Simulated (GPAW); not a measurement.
# Conductance along a series: tolane-4,4'-dithiol between two Al chains

Aim: how the conductance and the thermopower change along a series of junctions, tolane-4,4'-dithiol between two Al chains.

Program: GPAW 26.7.0. Level of theory: GPAW LCAO, PAW setups; Landauer transmission from Green's functions with principal layers (ASE), zero bias. Results are calculated unless marked as measured.

## 1. The starting structure

The cell holds 36 atoms: 12 Al, 2 S, 14 C and 8 H. Cell: a = 9.613 Å, b = 9.539 Å, c = 44.023 Å, α = 90.0°, β = 90.0°, γ = 90.0°. Regions: left lead, 6 atoms (6 Al); channel, 24 atoms (2 S, 14 C and 8 H); right lead, 6 atoms (6 Al). Vacuum lies along a and b. The structure is stacked along c, and the current runs across the ab planes.

## 2. Junction, box 9.6 × 9.5 Å, bond direction share 0

Each member tilts the metal-anchor bond further from the wire's axis (share 0) towards the direction that the anchor's hydrogen or lone pair had (share 1); basis and functional stay.

The input, run.py:

```python
import json
import numpy as np
from ase import Atoms
from ase.transport.calculators import TransportCalculator
from gpaw import GPAW, FermiDirac
from gpaw.lcao.tools import get_lcao_hamiltonian
from scipy.linalg import eigh

# The junction with lead layers at both ends, along the third cell vector
device = Atoms(
    ['Al', 'Al', 'Al', 'Al', 'Al', 'Al', 'S', 'C', 'H', 'H', 'C', 'C', 'C', 'C', 'H', 'H', 'C', 'C', 'C', 'C', 'H', 'H', 'C', 'C', 'C', 'C', 'H', 'H', 'C', 'S', 'Al', 'Al', 'Al', 'Al', 'Al', 'Al'],
    positions=[
        [4.80625, 4.76927, 1.20000],
        [4.80625, 4.76927, 3.60000],
        [4.80625, 4.76927, 6.00000],
        [4.80625, 4.76927, 8.40000],
        [4.80625, 4.76927, 10.80000],
        [4.80625, 4.76927, 13.20000],
        [4.80625, 4.76927, 15.40000],
        [4.80648, 4.78580, 17.17875],
        [3.26888, 3.27375, 17.34680],
        [6.36250, 6.28118, 17.36003],
        [3.94424, 3.93867, 17.88042],
        [5.67365, 5.62431, 17.88517],
        [3.94028, 3.93715, 19.27861],
        [5.67040, 5.62317, 19.28363],
        [3.26280, 3.27380, 19.81125],
        [6.34993, 6.28015, 19.82172],
        [4.80277, 4.78049, 19.98110],
        [4.79997, 4.77930, 21.41097],
        [4.79810, 4.77843, 22.61235],
        [4.79633, 4.77735, 24.04222],
        [3.25495, 6.28255, 24.20532],
        [6.34381, 3.27794, 24.20835],
        [3.93023, 5.61991, 24.74175],
        [5.66256, 3.93610, 24.74265],
        [3.92876, 5.61940, 26.14020],
        [5.66074, 3.93636, 26.14084],
        [3.25323, 6.28854, 26.66716],
        [6.34346, 3.27766, 26.67281],
        [4.79047, 4.77352, 26.84451],
        [4.80625, 4.76927, 28.62322],
        [4.80625, 4.76927, 30.82322],
        [4.80625, 4.76927, 33.22322],
        [4.80625, 4.76927, 35.62322],
        [4.80625, 4.76927, 38.02322],
        [4.80625, 4.76927, 40.42322],
        [4.80625, 4.76927, 42.82322]],
    cell=[[9.6125, 0.0, 0.0], [0.0, 9.53854, 0.0], [0.0, 0.0, 44.02322]],
    pbc=True)

# One principal layer of the lead: the first 4 atoms of the device
lead = Atoms(
    ['Al', 'Al', 'Al', 'Al'],
    positions=[
        [4.80625, 4.76927, 1.20000],
        [4.80625, 4.76927, 3.60000],
        [4.80625, 4.76927, 6.00000],
        [4.80625, 4.76927, 8.40000]],
    cell=[[9.6125, 0.0, 0.0], [0.0, 9.53854, 0.0], [0.0, 0.0, 9.6]],
    pbc=True)

settings = dict(mode='lcao', basis='dzp', xc='PBE', h=0.2,
                occupations=FermiDirac(0.1), maxiter=250,
                mixer=dict(beta=0.1, nmaxold=8, weight=100.0),
                convergence=dict(density=0.0001))
energies = np.arange(-2, 2 + 1e-9, 0.05)
eta = 0.0001
n1, n2 = 1, 1
# k and -k transmit alike, so half of the mesh across the current serves
mesh = [(i, j) for i in range(n1) for j in range(n2) if (i, j) <= (-i % n1, -j % n2)]
weights = np.array([1 if (i, j) == (-i % n1, -j % n2) else 2 for i, j in mesh]) / (n1 * n2)

# [... helper functions left out ...]
fermi_lead = ground_state(lead, (1, 1, 12), 'lead.txt')
fermi_device = ground_state(device, (1, 1, 2), 'device.txt')
# [... loop over the mesh left out, but for ...]
        # Shift the lead onto the potential of the device's first layer
        shift = ((H[:, 0, 0] - H0[:, 0, 0]) / S0[0, 0]).real.mean()
# [...]
kT = 8.617333e-5 * 77
bias = [0.1, 0.2, 0.5, 1.0, 1.5, 2.0]
# [... integrals and printing left out ...]
```

Started as:

```sh
> OMP_NUM_THREADS=1 OPENBLAS_NUM_THREADS=1 python run.py
```

The log of the run:

```text
basis functions: device 404, principal layer 52
Fermi level: lead -3.2513 eV, device -2.9620 eV; lead shifted by -0.0072 eV
largest coupling past the next layer 1.62e-15 eV, largest misfit of the first layer 0.062 eV
  E-E_F (eV)   T (one spin)  channels
    -2.000    3.5059e-08    1.0000
    -1.950    2.9660e-08    1.0000
    -1.900    2.4364e-08    1.0000
    -1.850    1.5624e-08    1.0000
    -1.800    1.1163e-06    1.0000
    -1.750    8.9762e-09    1.0000
    -1.700    1.0389e-08    1.0000
    -1.650    8.9961e-09    1.0000
    -1.600    7.3231e-09    1.0000
    -1.550    5.7233e-09    1.0000
    -1.500    4.2703e-09    1.0000
    -1.450    2.9747e-09    1.0000
    -1.400    1.8288e-09    1.0000
    -1.350    8.1930e-10    1.0000
    -1.300    6.1742e-15    0.0000
    -1.250    1.1753e-16    0.0000
[...]
1.650    1.0116e-02    3.0000
     1.700    1.5542e-02    3.0000
     1.750    2.4289e-02    3.0000
     1.800    3.6479e-02    3.0000
     1.850    4.7648e-02    3.0000
     1.900    4.9203e-02    3.0000
     1.950    4.0043e-02    3.0000
     2.000    2.8207e-02    3.0000
conductance at 77 K: 0.00044183 G0 a cell; thermopower 0.5494 uV/K
current from the zero-bias T(E) at 0.1 V: 0.0033957 uA
current from the zero-bias T(E) at 0.2 V: 0.0066514 uA
current from the zero-bias T(E) at 0.5 V: 0.014637 uA
current from the zero-bias T(E) at 1.0 V: 0.022109 uA
current from the zero-bias T(E) at 1.5 V: 0.027815 uA
current from the zero-bias T(E) at 2.0 V: 0.036076 uA
```

The job ended after 2.8 min (1 thread of Arm Neoverse V1, shared host; peak memory 1.6 GiB).

Numbers from this step:

```yaml
conductance: 4.42e-4 G₀
largest_coupling_past_the_next_principal_layer: 1.62e-15 eV
largest_misfit_of_the_first_principal_layer: 0.06194 eV
shift_that_aligns_the_lead: -0.007206 eV
basis_functions_of_the_junction: 404
basis_functions_of_a_principal_layer: 52
transmission_at_the_fermi_level_one_spin: 4.44e-4
open_channels_of_the_lead_at_the_fermi_level_one_spin: 2
```

One spin. Table of transmission, zone mean by energy, zero at the Fermi level:

```csv
energy (eV),"transmission, zone mean"
-2.00,3.5e-8
-1.85,1.6e-8
-1.70,1.0e-8
-1.60,7.3e-9
-1.45,3.0e-9
-1.30,0
-1.15,0
-1.05,0
-0.90,0
-0.75,0
-0.60,0
-0.50,0
-0.35,1.8e-4
-0.20,3.2e-4
-0.05,4.4e-4
0.00,4.4e-4
0.05,4.3e-4
0.20,3.4e-4
0.35,2.8e-4
0.50,2.7e-4
0.60,2.8e-4
0.75,3.4e-4
0.90,4.4e-4
1.05,6.2e-4
1.15,8.2e-4
1.30,0.00136
1.45,0.00268
1.60,0.00684
1.70,0.0155
1.85,0.0476
1.90,0.0492
2.00,0.0282
```

Crossings of the lead's bands, unfolded to its shortest repeat. Open channels, zone mean against energy, zero at the Fermi level:

```csv
energy (eV),"open channels, zone mean"
-2.00,1
-1.90,1
-1.80,1
-1.70,1
-1.55,1
-1.45,1
-1.35,1
-1.25,0
-1.15,0
-1.05,0
-0.90,0
-0.80,0
-0.70,0
-0.60,0
-0.50,0
-0.40,2
-0.25,2
-0.15,2
-0.05,2
0.00,2
0.05,2
0.15,2
0.25,2
0.40,2
0.50,2
0.60,2
0.70,2
0.80,2
0.90,2
1.05,3
1.15,3
1.25,3
1.35,3
1.45,3
1.55,3
1.70,3
1.80,3
1.90,3
2.00,3
```

Not self-consistent under bias; the bias window is split evenly. Table of current through one cell, from the zero-bias transmission by bias:

```csv
bias (V),"current through one cell, from the zero-bias transmission (nA)"
0.100,3.40
0.200,6.65
0.500,14.6
1.000,22.1
1.500,27.8
2.000,36.1
```

Table of transmission of the three most open eigenchannels by energy, zero at the Fermi level:

```csv
energy (eV),channel 1,channel 2,channel 3
-0.600,0,0,0
-0.400,3.0e-5,1.7e-5,0
-0.200,2.0e-4,1.1e-4,0
0.000,2.8e-4,1.6e-4,0
0.200,2.2e-4,1.2e-4,0
0.400,1.8e-4,9.4e-5,0
0.600,1.9e-4,9.5e-5,0
0.800,2.5e-4,1.2e-4,0
1.000,3.9e-4,1.6e-4,2.1e-10
1.200,7.1e-4,2.4e-4,6.0e-10
1.400,0.00168,4.1e-4,7.0e-10
1.600,0.00605,7.9e-4,4.1e-10
1.800,0.0350,0.00151,9.0e-12
2.000,0.0265,0.00170,9.5e-10
```

Couplings past the next layer reach 1.6e-15 eV, small enough to drop; the matrix elements of the cell's first layer differ from the bulk lead's by up to 0.062 eV. That layer keeps its own values in the calculation, and only beyond it is the lead taken as perfect. The Fermi levels of lead and junction count from different zeros of potential, one for each periodic cell; with both set to zero, the small remaining shift is what aligns them. By hand: G = 4.42e-4 × 77.48 μS = 0.0342 μS, a resistance of 29210 kΩ; at 0.1 V a linear junction would pass 0.00342 μA, and the integral over the bias window gives 0.00340 μA.

## 3. Member of the series, box 10.4 × 10.9 Å: share of the anchor's own bond direction = 0.25

The cell differs from the one that the last finished run ended in (a 9.613 → 10.378 Å, b 9.539 → 10.943 Å, c 44.023 → 43.844 Å).

The input, run.py:

```python
import json
import numpy as np
from ase import Atoms
from ase.transport.calculators import TransportCalculator
from gpaw import GPAW, FermiDirac
from gpaw.lcao.tools import get_lcao_hamiltonian
from scipy.linalg import eigh

# The junction with lead layers at both ends, along the third cell vector
device = Atoms(
    ['Al', 'Al', 'Al', 'Al', 'Al', 'Al', 'S', 'C', 'H', 'H', 'C', 'C', 'C', 'C', 'H', 'H', 'C', 'C', 'C', 'C', 'H', 'H', 'C', 'C', 'C', 'C', 'H', 'H', 'C', 'S', 'Al', 'Al', 'Al', 'Al', 'Al', 'Al'],
    positions=[
        [5.18907, 5.47145, 1.20000],
        [5.18907, 5.47145, 3.60000],
        [5.18907, 5.47145, 6.00000],
        [5.18907, 5.47145, 8.40000],
        [5.18907, 5.47145, 10.80000],
        [5.18907, 5.47145, 13.20000],
        [5.01719, 4.91026, 15.32026],
        [5.11293, 4.96178, 17.09577],
        [7.00728, 6.00946, 17.15896],
        [3.25000, 3.90025, 17.38110],
        [6.20103, 5.56273, 17.73529],
        [4.09962, 4.37941, 17.86226],
        [6.26937, 5.59047, 19.13180],
        [4.16716, 4.40696, 19.25855],
        [7.12120, 6.06098, 19.61750],
        [3.37061, 3.95119, 19.84208],
        [5.25179, 5.01370, 19.89420],
        [5.32215, 5.04191, 21.32206],
        [5.38177, 5.06559, 22.52173],
        [5.45317, 5.09364, 23.94954],
        [6.57131, 3.25000, 24.09542],
        [4.35929, 6.94789, 24.13193],
        [6.10974, 4.07193, 24.63778],
        [4.86889, 6.14461, 24.65909],
        [6.17981, 4.10063, 26.03392],
        [4.93911, 6.17248, 26.05550],
        [6.69737, 3.29916, 26.55617],
        [4.48550, 7.00340, 26.58991],
        [5.59034, 5.14755, 26.74796],
        [5.69575, 5.17499, 28.52341],
        [5.18907, 5.47145, 30.64364],
        [5.18907, 5.47145, 33.04364],
        [5.18907, 5.47145, 35.44364],
        [5.18907, 5.47145, 37.84364],
        [5.18907, 5.47145, 40.24364],
        [5.18907, 5.47145, 42.64364]],
    cell=[[10.37813, 0.0, 0.0], [0.0, 10.94289, 0.0], [0.0, 0.0, 43.84364]],
    pbc=True)

# One principal layer of the lead: the first 4 atoms of the device
lead = Atoms(
    ['Al', 'Al', 'Al', 'Al'],
    positions=[
        [5.18907, 5.47145, 1.20000],
        [5.18907, 5.47145, 3.60000],
        [5.18907, 5.47145, 6.00000],
        [5.18907, 5.47145, 8.40000]],
    cell=[[10.37813, 0.0, 0.0], [0.0, 10.94289, 0.0], [0.0, 0.0, 9.6]],
    pbc=True)

settings = dict(mode='lcao', basis='dzp', xc='PBE', h=0.2,
                occupations=FermiDirac(0.1), maxiter=250,
                mixer=dict(beta=0.1, nmaxold=8, weight=100.0),
                convergence=dict(density=0.0001))
energies = np.arange(-2, 2 + 1e-9, 0.05)
eta = 0.0001
n1, n2 = 1, 1
# k and -k transmit alike, so half of the mesh across the current serves
mesh = [(i, j) for i in range(n1) for j in range(n2) if (i, j) <= (-i % n1, -j % n2)]
weights = np.array([1 if (i, j) == (-i % n1, -j % n2) else 2 for i, j in mesh]) / (n1 * n2)

# [... helper functions left out ...]
fermi_lead = ground_state(lead, (1, 1, 12), 'lead.txt')
fermi_device = ground_state(device, (1, 1, 2), 'device.txt')
# [... loop over the mesh left out, but for ...]
        # Shift the lead onto the potential of the device's first layer
        shift = ((H[:, 0, 0] - H0[:, 0, 0]) / S0[0, 0]).real.mean()
# [...]
kT = 8.617333e-5 * 77
bias = [0.1, 0.2, 0.5, 1.0, 1.5, 2.0]
# [... integrals and printing left out ...]
```

The log of the run:

```text
basis functions: device 404, principal layer 52
Fermi level: lead -3.4303 eV, device -3.1291 eV; lead shifted by -0.0093 eV
largest coupling past the next layer 1.42e-15 eV, largest misfit of the first layer 0.063 eV
  E-E_F (eV)   T (one spin)  channels
    -2.000    1.4266e-04    1.0000
    -1.950    2.8383e-03    1.0000
    -1.900    8.6344e-01    1.0000
    -1.850    1.7312e-03    1.0000
    -1.800    1.2041e-04    1.0000
    -1.750    2.4282e-05    1.0000
    -1.700    7.5690e-06    1.0000
    -1.650    2.9758e-06    1.0000
    -1.600    1.3426e-06    1.0000
    -1.550    6.5760e-07    1.0000
    -1.500    3.3539e-07    1.0000
    -1.450    1.7048e-07    1.0000
    -1.400    8.0371e-08    1.0000
    -1.350    2.8390e-08    1.0000
    -1.300    1.0873e-13    0.0000
    -1.250    2.7274e-15    0.0000
[...]
1.650    1.5138e-02    3.0000
     1.700    2.5226e-02    3.0000
     1.750    3.9999e-02    3.0000
     1.800    5.2480e-02    3.0000
     1.850    5.0400e-02    3.0000
     1.900    3.6400e-02    3.0000
     1.950    2.2875e-02    3.0000
     2.000    1.4177e-02    3.0000
conductance at 77 K: 0.00033995 G0 a cell; thermopower 0.1711 uV/K
current from the zero-bias T(E) at 0.1 V: 0.0026147 uA
current from the zero-bias T(E) at 0.2 V: 0.0051326 uA
current from the zero-bias T(E) at 0.5 V: 0.011653 uA
current from the zero-bias T(E) at 1.0 V: 0.022524 uA
current from the zero-bias T(E) at 1.5 V: 0.026541 uA
current from the zero-bias T(E) at 2.0 V: 0.032866 uA
```

Run time: 3.1 min. Hardware: 1 thread; peak memory 1.9 GiB.

This step gave:

```
conductance                                    : 3.40e-4 G₀
largest coupling past the next principal layer : 1.42e-15 eV
largest misfit of the first principal layer    : 0.06325 eV
shift that aligns the lead                     : -0.009308 eV
transmission at the Fermi level (one spin)     : 3.41e-4
```

One spin. The transmission, zone mean by energy, zero at the Fermi level:

```csv
energy (eV),"transmission, zone mean"
-2.000,1.4e-4
-1.900,0.863
-1.800,1.2e-4
-1.600,1.3e-6
-1.400,8.0e-8
-1.200,0
-1.000,0
-0.800,0
-0.600,0
-0.400,6.1e-5
-0.200,2.4e-4
0.000,3.4e-4
0.200,2.9e-4
0.400,1.9e-4
0.600,2.0e-4
0.800,2.6e-4
1.000,4.7e-4
1.200,9.1e-4
1.400,0.00222
1.600,0.00933
1.800,0.0525
2.000,0.0142
```

Crossings of the lead's bands, unfolded to its shortest repeat. The open channels, zone mean by energy, zero at the Fermi level:

energy (eV), open channels, zone mean and a bar:
```
    -2.00       1.00 ##########
    -1.90       1.00 ##########
    -1.80       1.00 ##########
    -1.70       1.00 ##########
    -1.55       1.00 ##########
    -1.45       1.00 ##########
    -1.35       1.00 ##########
    -1.25       0.00 
    -1.15       0.00 
    -1.05       0.00 
    -0.90       0.00 
    -0.80       0.00 
    -0.70       0.00 
    -0.60       0.00 
    -0.50       0.00 
    -0.40       2.00 ####################
    -0.25       2.00 ####################
    -0.15       2.00 ####################
    -0.05       2.00 ####################
     0.00       2.00 ####################
     0.05       2.00 ####################
     0.15       2.00 ####################
     0.25       2.00 ####################
     0.40       2.00 ####################
     0.50       2.00 ####################
     0.60       2.00 ####################
     0.70       2.00 ####################
     0.80       2.00 ####################
     0.90       2.00 ####################
     1.05       3.00 ##############################
     1.15       3.00 ##############################
     1.25       3.00 ##############################
     1.35       3.00 ##############################
     1.45       3.00 ##############################
     1.55       3.00 ##############################
     1.70       3.00 ##############################
     1.80       3.00 ##############################
     1.90       3.00 ##############################
     2.00       3.00 ##############################
```

Not self-consistent under bias; the bias window is split evenly. Table of current through one cell, from the zero-bias transmission by bias:

```csv
bias (V),"current through one cell, from the zero-bias transmission (nA)"
0.100,2.61
0.200,5.13
0.500,11.7
1.000,22.5
1.500,26.5
2.000,32.9
```

Transmission of the three most open eigenchannels against energy, zero at the Fermi level:

```csv
energy (eV),channel 1,channel 2,channel 3
-2.00,1.4e-4,0,0
-1.90,0.863,0,0
-1.80,1.2e-4,0,0
-1.70,7.6e-6,0,0
-1.55,6.6e-7,0,0
-1.45,1.7e-7,0,0
-1.35,2.8e-8,0,0
-1.25,0,0,0
-1.15,0,0,0
-1.05,0,0,0
-0.90,0,0,0
-0.80,0,0,0
-0.70,0,0,0
-0.60,0,0,0
-0.50,0,0,0
-0.40,3.9e-5,2.2e-5,0
-0.25,1.3e-4,7.4e-5,0
-0.15,1.8e-4,1.0e-4,0
-0.05,2.2e-4,1.2e-4,0
0.00,2.2e-4,1.2e-4,0
0.05,2.1e-4,1.2e-4,0
0.15,1.9e-4,1.1e-4,0
0.25,2.0e-4,9.5e-5,0
0.40,1.7e-4,1.9e-5,0
0.50,1.4e-4,4.4e-5,0
0.60,1.5e-4,5.3e-5,0
0.70,1.6e-4,6.1e-5,0
0.80,1.9e-4,7.1e-5,0
0.90,2.4e-4,8.3e-5,0
1.05,4.1e-4,1.4e-4,1.5e-9
1.15,5.9e-4,1.7e-4,2.0e-9
1.25,8.8e-4,2.2e-4,2.3e-9
1.35,0.00142,2.9e-4,2.3e-9
1.45,0.00258,3.9e-4,2.0e-9
1.55,0.00552,5.3e-4,1.4e-9
1.70,0.0244,8.4e-4,3.6e-10
1.80,0.0515,0.00102,0
1.90,0.0354,0.00104,6.8e-10
2.00,0.0133,9.0e-4,3.7e-9
```

The conductance, 3.4e-4 G₀, lies 23 % below that of the member before.

[end of part 1 of 3]

[Logs are printed without paths, hosts, clocks, repeated set-up lines and the standing remarks that a program may print on its own settings, such as how far it seeks lower states.]

[Hosts, paths, dates, database ids (printed as entryN), source tags and the programs' standing remarks are cut or masked in the printed files.]
